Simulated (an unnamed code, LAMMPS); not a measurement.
# Glassy 81SiO2-7Na2O-7CaO-4ZnO (mol %) (78 atoms): where an added charge goes, part 2 of 5

Does an extra electron or hole in glassy 81SiO2-7Na2O-7CaO-4ZnO (mol %) (78 atoms) stay spread out, or do the atoms trap it?

unnamed code; Kohn-Sham DFT, RPBE, PAW (set soft_2), plane waves.

The cell: 22 Si, 4 Na, 2 Ca, 1 Zn and 49 O. The quench rate of 1000 K/ps is orders of magnitude faster than experiment. The starting topology of bonds comes from the classical model. Only the Γ point is sampled, in a cell whose shortest periodic width is 10 Å.

So far. Step 2 (Single point at the start): The r.m.s. force at the start is 1.5 eV/Å. Step 3 (Relaxation): The relaxation converged after 19 steps, 8.10 eV below its start, with a largest force component of 0.049 eV/Å.

## 4. Single point at the relaxed geometry

One more single point at the end of the walk gives the fuller output and checks the residual forces.

The input, input.yaml:

```yaml
crystal:
  lattice:
    - [10.12295, 0.0, 0.0]
    - [0.0, 10.12295, 0.0]
    - [0.0, 0.0, 10.12295]
  atoms:
    - { symbol: Si, position: [0.03997, 0.70163, 0.41995] }
    - { symbol: Si, position: [0.22218, 0.48377, 0.99614] }
    - { symbol: Si, position: [0.27579, 0.60458, 0.56061] }
    - { symbol: Si, position: [0.08209, 0.75169, 0.1118] }
    - { symbol: Si, position: [0.08084, 0.30376, 0.30795] }
    - { symbol: Si, position: [0.87462, 0.65743, 0.95638] }
    [... 66 atom lines left out ...]
    - { symbol: O, position: [0.11587, 0.99806, 0.764] }
    - { symbol: O, position: [0.57145, 0.5325, 0.79995] }
    - { symbol: O, position: [0.35696, 0.52268, 0.91884] }
    - { symbol: O, position: [0.68253, 0.11266, 0.97751] }
    - { symbol: O, position: [0.01986, 0.81543, 0.52577] }
    - { symbol: O, position: [0.59305, 0.00538, 0.23995] }
kpoints:
  mp_grid: { grid: [1, 1, 1] }
hamiltonian:
  xc: rpbe
scf:
  occupations: { method: fixed }
output:
  forces: true
  stress: true
  populations: true
  dos:
    method: { smearing: { sigma: 0.15 } }
    de: 0.1
    projected: { site_lists: { Ca: [Ca], Na: [Na], O: [O], Si: [Si], Zn: [Zn] } }
  eigenvalues: true
  write_density: true
  write_potential: true
  volumetric_format: npy
```

Launch:

```
dft run input.yaml --threads 4 --pin off --max-ram 8192MiB --backend cpu --events-out ev --progress --plain --runs-dir out
```

Numbers of over 12 decimals in the logs are rounded to 6 here.

Output:

```text
[...]
Crystal: 78 atoms, lattice volume = 1037.340 Å³
Basis set: ecut = 420 eV, 20341 PW (Γ), exchange–correlation on 144×144×144 points (8 copies of the dense FFT grid, shifted against one another)
Bands: 303, of which v1, the nominal top of the filled ones, is band 225 counted from 1 (224 counted from 0)
Symmetry: 1 space group operations
[...]
k-points: 1
[...]
SCF iter   1: F=—  HF=-54949.266141 eV  |F-HF|=—  |Δ(HF+E_count)|=         —  Δρ=4.19e-3  dr2=2.23e-1  ethr=1.77e-3  ⟨swp⟩=4.0  Hψ=1192  notcnv=0  defer=76
[...]
SCF iter  10: F=-54949.237257 eV  HF=-54949.237257 eV  |F-HF|=9.49e-9  |Δ(HF+E_count)|=   6.29e-8  Δρ=1.27e-6  dr2=1.56e-8  ethr=2.22e-11  ⟨swp⟩=20.0  Hψ=2892  notcnv=0
SCF 1 converged in 10 iterations: F = -54949.237257 eV  dr2 = 1.56e-8
[...]
SCF converged after 10 iterations
Free energy (F): -54949.237257 eV
[...]
Internal energy: -54949.237257 eV  (E = F + TS)
E sigma→0 (E₀):  -54949.237257 eV
Fermi energy:    4.357072 eV
[...]
--- Forces (eV/Å), atoms counted from 1 ---
  atom   1  Si     0.00033249     0.00747846     0.00762950
  atom   2  Si    -0.02007450    -0.00363422     0.00557968
  atom   3  Si     0.00782708     0.00963889     0.00380135
  atom   4  Si     0.00095172     0.00694238     0.01330296
  atom   5  Si     0.00989578     0.00723875     0.00604426
  atom   6  Si    -0.00553888    -0.02406557    -0.00053230
  atom   7  Si     0.00419285    -0.00358879     0.00420788
  atom   8  Si    -0.02223364    -0.00625020    -0.00401911
  atom   9  Si    -0.00641968    -0.00478169    -0.00827257
  atom  10  Si    -0.00406251    -0.00428037     0.00941245
  atom  11  Si     0.00449859     0.00194086     0.00559084
  atom  12  Si     0.00081401     0.01474027    -0.01237954
  atom  13  Si    -0.00279356     0.00130774     0.00042337
  atom  14  Si     0.01109759     0.00857343    -0.00681352
[...]
atom  77  O      0.00956609    -0.00880581    -0.00631818
  atom  78  O      0.00033273     0.00944802    -0.00130594
  max |Σ_I F_I| component: 9.77e-5 eV/Å
--- Stress (GPa, compression-positive) ---
        4.962887       1.994384       0.065946
        1.994383      -0.230905       0.635195
        0.065948       0.635196       1.584724
  P = ⅓ Tr σ = 2.1056 GPa (21.056 kbar)
--- Band table (eV) ---
[...]
--- Löwdin populations: 78 sites ---
  site symbol       q [e]
     0     Si      2.2941
     1     Si      2.2225
     2     Si      2.2273
[...]
77      O      6.8152
  spilling = 0.012389 (of n_electrons = 450.000000)
```

It took 8.9 s on 4 threads of Intel Xeon Platinum 8488C (Sapphire Rapids), shared host; peak memory 1.4 GiB.

Numbers from this run:

- free energy: -54949.2373 eV
- free energy per atom: -704.4774 eV/atom
- SCF cycles: 10
- pressure: 2.106 GPa
- r.m.s. force component: 0.0105 eV/Å
- longest force: 0.05426 eV/Å
- Fermi energy: 4.357 eV
- gap (highest filled to lowest empty level): 3.275 eV
- spilling of the projection: 0.01239

Löwdin charges by element and coordination (they lack the spilled electrons, 0.071 e an atom on average):

| element | coordination | atoms | mean charge (e) | spread | least | most |
| --- | --- | --- | --- | --- | --- | --- |
| Ca | all | 2 | 1.80 | 0.0041 | 1.79 | 1.80 |
| Ca | 3 | 1 | 1.80 | 0 | 1.80 | 1.80 |
| Ca | 7 | 1 | 1.79 | 0 | 1.79 | 1.79 |
| Na | all | 4 | 0.818 | 0.0051 | 0.812 | 0.826 |
| O | all | 49 | -0.835 | 0.0692 | -0.994 | -0.768 |
| O | 2 | 22 | -0.814 | 0.0595 | -0.975 | -0.768 |
| O | 3 | 27 | -0.852 | 0.0719 | -0.994 | -0.789 |
| Si | all | 22 | 1.73 | 0.0337 | 1.67 | 1.78 |
| Zn | all | 1 | 1.50 | 0 | 1.50 | 1.50 |

States in the cell by windows of 1 eV, zero at the Fermi level; the larger projections on atomic orbitals stand beside the total:

| from (eV) | to (eV) | total | O p | Si p | O s |
| --- | --- | --- | --- | --- | --- |
| -18 | -17 | 10.1 | 0.2 | 1.2 | 7.9 |
| -17 | -16 | 8.2 | 0.2 | 1.0 | 6.3 |
| -16 | -15 | 1.7 | 0.0 | 0.2 | 1.3 |
| -15 | -11 | 0.0 | 0.0 | 0.0 | 0.0 |
| -11 | -10 | 5.2 | 3.4 | 0.2 | 0.2 |
| -10 | -9 | 12.2 | 8.1 | 0.8 | 0.6 |
| -9 | -8 | 13.0 | 9.0 | 1.4 | 0.6 |
| -8 | -7 | 18.9 | 13.9 | 3.1 | 0.4 |
| -7 | -6 | 26.4 | 19.6 | 4.7 | 0.4 |
| -6 | -5 | 28.1 | 17.4 | 2.7 | 1.0 |
| -5 | -4 | 45.2 | 37.6 | 3.0 | 1.6 |
| -4 | -3 | 55.7 | 50.3 | 2.2 | 1.2 |
| -3 | -2 | 48.9 | 45.8 | 1.0 | 0.6 |
| -2 | -1 | 30.9 | 28.9 | 0.6 | 0.3 |
| -1 | 0 | 18.0 | 16.8 | 0.6 | 0.1 |
| 0 | 1 | 1.5 | 1.4 | 0.1 | 0.0 |
| 1 | 3 | 0.0 | 0.0 | 0.0 | 0.0 |
| 3 | 4 | 2.0 | 0.1 | 0.1 | 0.5 |
| 4 | 5 | 4.2 | 0.5 | 0.7 | 0.6 |

With fixed occupations the program's Fermi level is the highest filled level; weight inside the gap is the broadening of levels at its edges.

Between -26 and -18 eV lie 114 more states.

The levels nearest the highest filled one (over half full), pooled over k-points and spins:

| level less the highest filled one (eV) | occupation |
| --- | --- |
| -0.573 | 2 |
| -0.402 | 2 |
| -0.277 | 2 |
| -0.174 | 2 |
| -0.100 | 2 |
| 0 | 2 |
| 3.27 | 0 |
| 4.48 | 0 |
| 4.78 | 0 |
| 5.14 | 0 |
| 5.23 | 0 |
| 5.42 | 0 |

Valence density in the ab plane at fractional z = 0.637, with atoms of Si and Na and Ca and O within 0.2 Å of it. It is the smooth field of the valence electrons, not physical close to the nuclei.

Values in units of 1e0 e/Å³, 13 rows by 16 columns, each cell a mean:
```
0.0 0.1 0.1 0.2 0.3 0.7 0.7 0.3 0.3 0.3 0.1 0.0 0.9 4.1 2.8 0.2
0.1 0.1 0.0 0.0 0.1 0.1 0.2 0.2 0.3 0.3 0.1 0.0 0.6 3.0 2.0 0.2
0.1 0.1 0.0 0.0 0.0 0.0 0.1 0.1 0.2 0.2 0.1 0.0 0.1 0.1 0.1 0.1
0.1 0.1 0.2 0.3 0.2 0.1 0.2 0.1 0.1 0.1 0.1 0.5 0.6 0.1 0.0 0.0
0.1 0.1 0.6 1.4 0.6 0.2 0.1 0.0 0.0 0.1 0.4 3.4 4.7 0.7 0.1 0.1
0.8 0.2 0.3 0.5 0.4 0.3 0.1 0.0 0.0 0.0 0.2 1.2 1.7 0.5 0.4 1.1
2.8 0.3 0.1 0.1 0.7 1.9 0.6 0.1 0.0 0.1 0.0 0.1 0.2 0.2 0.9 4.3
0.5 0.1 0.0 0.1 0.5 1.5 0.5 0.1 1.8 5.6 0.5 0.1 0.1 0.1 0.2 0.8
0.0 0.0 0.0 0.2 0.3 0.2 0.1 0.1 2.2 6.7 0.7 0.1 0.1 0.1 0.0 0.0
0.0 0.0 0.2 2.1 2.7 0.5 0.1 0.0 0.0 0.1 0.0 0.0 0.1 0.1 0.2 0.1
0.0 0.0 0.3 2.5 3.0 0.4 0.0 0.0 0.0 0.0 0.0 0.0 0.2 1.3 2.1 0.4
0.0 0.1 0.2 0.4 0.4 0.2 0.1 0.0 0.1 0.2 0.1 0.0 0.2 1.6 2.6 0.5
0.0 0.1 0.3 0.2 0.3 0.5 0.3 0.2 0.2 0.3 0.2 0.0 0.1 0.5 0.4 0.1
```
Columns run along a (10.1 Å), rows up along b (10.1 Å). Atoms in or near the plane, at fractional coordinates: Si at (0.23, 0.05), Na at (0.57, 0.37), Ca at (0.85, 0.92), O at (0.25, 0.22), O at (0.75, 0.63).

Electrostatic potential energy in the ab plane at fractional z = 0.637, with atoms of Si and Na and Ca and O within 0.2 Å of it. With pseudopotentials it is smooth inside the atoms' cores, unlike the true potential.

Ten even steps from '0' (-41 eV) to '9' (10 eV), each cell a mean:
```
9999876688786100589987410368
9999998999886100478886100058
9999999999997434689987300268
9999999999998878899988654689
9999999999999999999998888899
9999999999999999999999999999
9999999999999999999998999999
9999977778999999988732699999
9999865557899999998500288899
9888876556899999999721477888
6888887777899999999987755665
1799998877899999999998755620
2799999963599998889999877731
7999999975699985468999988886
9999999998999861027999999999
9999999988999861038999999999
9999998888899987678999999999
9999983268999999999999999999
9999960038999999999999999999
9999973269999999999999974589
9999875579999999999999951279
9998620148999999999999975589
9998500027999888999999998899
9998620147888645789998766789
```
Columns run along a (10.1 Å; values clipped at the 3rd and 97th percentile), rows up along b (10.1 Å). Atoms in or near the plane, at fractional coordinates: Si at (0.23, 0.05), Na at (0.57, 0.37), Ca at (0.85, 0.92), O at (0.25, 0.22), O at (0.75, 0.63).

Between filled and empty levels lie 3.27 eV (at Γ alone); a semilocal functional tends to put such gaps too low. In a disordered cell it changes from sample to sample, and tail or defect levels can set it. Mean Löwdin charges: Ca +1.80, Na +0.82, O -0.83, Si +1.73, Zn +1.50 e (they miss 1.2 % of the electrons, so they add up to more than the cell's charge).

## 5. An extra electron, atoms held

The electron count changes by one with the atoms held: a vertical process, on a uniform background, with spin and a narrow Fermi–Dirac smearing. Its energy against the neutral cell hangs on the program's zero of potential.

The input, input.yaml:

```yaml
crystal:
  lattice:
    - [10.12295, 0.0, 0.0]
    - [0.0, 10.12295, 0.0]
    - [0.0, 0.0, 10.12295]
  atoms:
    [... the 78 atom lines of step 4 ...]
total_charge: -1
kpoints:
  mp_grid: { grid: [1, 1, 1] }
hamiltonian:
  xc: rpbe
scf:
  occupations: { method: fermi_dirac, width: 0.01 }
  lower_state_search: "off"
output:
  forces: true
  stress: true
  populations: intrinsic
  dos:
    method: { smearing: { sigma: 0.15 } }
    de: 0.1
    projected: { site_lists: { Ca: [Ca], Na: [Na], O: [O], Si: [Si], Zn: [Zn] } }
  eigenvalues: true
  write_density: true
  write_potential: true
  volumetric_format: npy
magnetization:
  spin_polarized: true
  initial_magnetization: 1
```

Output:

```text
[...]
Crystal: 78 atoms, lattice volume = 1037.340 Å³
Basis set: ecut = 420 eV, 20341 PW (Γ), exchange–correlation on 144×144×144 points (8 copies of the dense FFT grid, shifted against one another)
Bands: 304, of which v1, the nominal top of the filled ones, is band 226 counted from 1 (225 counted from 0)
Symmetry: 1 space group operations
[...]
k-points: 1
[...]
Starting moments: Σ|m| = 1 μB on 78 of 78 sites
[...]
SCF iter   1: F=—  HF=-54987.540250 eV  |F-HF|=—  |Δ(HF+E_count)|=         —  Δρ=5.46e-2 (↑5.46e-2 ↓5.37e-2)  dr2=1.50e2  dr2_m=2.19e-1  M=1.000 μB ∫|m|=1.047 μB  β_m=1.00  ethr=3.10e-3  ⟨swp⟩=9.0  Hψ=2904  notcnv=0  defer=128
[...]
spin=Collinear: Resta preconditioning applied to the charge; magnetization (m = ρ↑ − ρ↓) channel mixes plain (no charge-response kernel on spin).
SCF iter   2: F=—  HF=-54954.615253 eV  |F-HF|=—  |Δ(HF+E_count)|=         —  Δρ=2.90e-2 (↑2.89e-2 ↓2.90e-2)  dr2=5.11e1  dr2_m=1.27e-2  M=1.000 μB ∫|m|=1.041 μB  β_m=0.30  ethr=3.10e-3  ⟨swp⟩=3.0  Hψ=1163  notcnv=0  defer=147
[...]
SCF iter   8: F=—  HF=-54941.605759 eV  |F-HF|=—  |Δ(HF+E_count)|=   1.58e-2  Δρ=8.42e-4 (↑8.09e-4 ↓8.42e-4)  dr2=4.10e-3  dr2_m=5.23e-3  M=0.923 μB ∫|m|=0.967 μB  β_m=0.30  ethr=3.38e-6  ⟨swp⟩=3.5  Hψ=941  notcnv=0  defer=142
[...]
spin-set hold released at iteration 8 (site moments contracting): the magnetisation degrees of freedom join the quasi-Newton model from the next iteration; the mixer history was flushed
SCF iter   9: F=—  HF=-54941.611438 eV  |F-HF|=—  |Δ(HF+E_count)|=   5.68e-3  Δρ=5.98e-4 (↑5.89e-4 ↓5.98e-4)  dr2=2.33e-3  dr2_m=2.73e-3  M=0.933 μB ∫|m|=0.978 μB  β_m=0.65  ethr=9.10e-7  ⟨swp⟩=3.0  Hψ=935  notcnv=0  defer=142
SCF iter  10: F=—  HF=-54941.619945 eV  |F-HF|=—  |Δ(HF+E_count)|=   8.51e-3  Δρ=8.56e-5 (↑8.56e-5 ↓8.41e-5)  dr2=2.76e-4  dr2_m=2.46e-5  M=0.952 μB ∫|m|=1.004 μB  β_m=0.71  ethr=5.17e-7  ⟨swp⟩=4.0  Hψ=959  notcnv=0  defer=142
[...]
SCF iter  16: F=-54941.621854 eV  HF=-54941.621854 eV  |F-HF|=4.36e-8  |Δ(HF+E_count)|=   4.21e-7  Δρ=1.35e-6 (↑1.35e-6 ↓1.00e-6)  dr2=5.55e-8  dr2_m=1.97e-9  M=0.951 μB ∫|m|=1.006 μB  β_m=0.79  ethr=2.22e-11  ⟨swp⟩=22.0  Hψ=5587  notcnv=0
SCF iter  17: F=-54941.621854 eV  HF=-54941.621854 eV  |F-HF|=4.19e-9  |Δ(HF+E_count)|=   9.76e-8  Δρ=4.29e-7 (↑4.29e-7 ↓4.00e-7)  dr2=7.89e-9  dr2_m=1.87e-10  M=0.951 μB ∫|m|=1.006 μB  ethr=1.23e-11  ⟨swp⟩=6.5  Hψ=3468  notcnv=0
SCF 1 converged in 17 iterations: F = -54941.621854 eV  dr2 = 7.89e-9
[...]
SCF converged after 17 iterations
Magnetization: 0.9509 μB (225.9754 up, 225.0246 down)
Absolute magnetization: 1.0096 μB (∫|ρ↑−ρ↓|, with the PAW one-centre terms)
[...]
Per-site moments (μB) at R_I (Å): [(0.00222525, 0.654306), (0.0045356, 0.668831), (0.00128489, 0.665748), (0.00556203, 0.678526), (0.00131729, 0.661617), [...]
Free energy (F): -54941.621854 eV
[...]
Internal energy: -54941.619548 eV  (E = F + TS)
E sigma→0 (E₀):  -54941.620701 eV
Entropy (-TS):   -0.002306 eV (-0.030 meV/atom)
Fermi energy:    7.627930 eV
[...]
Σ components = -54941.621854   (vs F -54941.621854, Δ=0.00e0)
--- Forces (eV/Å), atoms counted from 1 ---
  atom   1  Si    -0.08870738    -0.04407127    -0.07859086
  atom   2  Si    -0.03133422     0.04259977     0.09611576
  atom   3  Si     0.05153678     0.06596365     0.02471686
  atom   4  Si     0.08249008     0.02196348    -0.01381585
[...]
atom  78  O      0.02534504     0.05450003     0.00427359
  max |Σ_I F_I| component: 4.68e-5 eV/Å
--- Stress (GPa, compression-positive) ---
        5.317029       1.840096       0.065195
        1.840095       0.494004       0.733464
        0.065196       0.733466       2.210147
  P = ⅓ Tr σ = 2.6737 GPa (26.737 kbar)
--- Band table (eV) ---
[...]
--- intrinsic populations: 78 sites ---
  site symbol       q [e]    m [muB]
     0     Si      2.3289     0.0123
     1     Si      2.2652     0.0251
     2     Si      2.2572     0.0080
[...]
77      O      6.9165     0.0025
  spilling = -0.000000 (of n_electrons = 451.000000)
```

The job ended after 26 s (4 threads; peak memory 2.1 GiB; 100 s of CPU time).

An extra electron, atoms held: the energy stands 7.62 eV above that of the reference, with a moment of 0.95 μB.

The levels nearest the highest filled one (over half full), pooled over k-points and spins:

| level less the highest filled one (eV) | occupation |
| --- | --- |
| -3.40 | 1 |
| -3.28 | 1 |
| -3.28 | 1 |
| 0 | 0.975 |
| 0.0736 | 0.025 |
| 1.26 | 0 |
| 1.39 | 0 |
| 1.48 | 0 |

Spin density in the ab plane at fractional z = 0.637, with atoms of Si and Na and Ca and O within 0.2 Å of it.

Ten even steps from '_' (-0.05 × 1e-2 e/Å³) to '@' (1.53 × 1e-2 e/Å³), each cell a mean:
```
..________________________....::--::::::..____--..__....
__________________________..__..::--::::::..__----____..
________________________....____....::::--::__..--..____
____________________________________..::----::__________
____________________________________..::::::::..________
____________________________________................____
________________________________........________......__
..______________....________......::..__..::______......
....____________......______....::::__..**@@::__........
__________________....______........____--==____....____
..____..____________________........__________..::..__..
::____......____________________....______..::::..__..**
______......______________________________....::..____..
______....______________________________________________
________________________________________________________
________________________________________________________
________________________________________________________
________________________________________________________
____________----..______________________________________
____________::::________________________________________
______..________________________________________________
____........____....____________________________________
____........____..________......________________________
________..________________..::::..........____________..
```
Columns run along a (10.1 Å), rows up along b (10.1 Å). Atoms in or near the plane, at fractional coordinates: Si at (0.23, 0.05), Na at (0.57, 0.37), Ca at (0.85, 0.92), O at (0.25, 0.22), O at (0.75, 0.63).

(Continued in part 3 of 5.)

[Logs are printed without paths, hosts, clocks, repeated set-up lines and the standing remarks that a program may print on its own settings, such as how far it seeks lower states.]

[Hosts, paths, dates, database ids (printed as entryN), source tags and the programs' standing remarks are cut or masked in the printed files.]
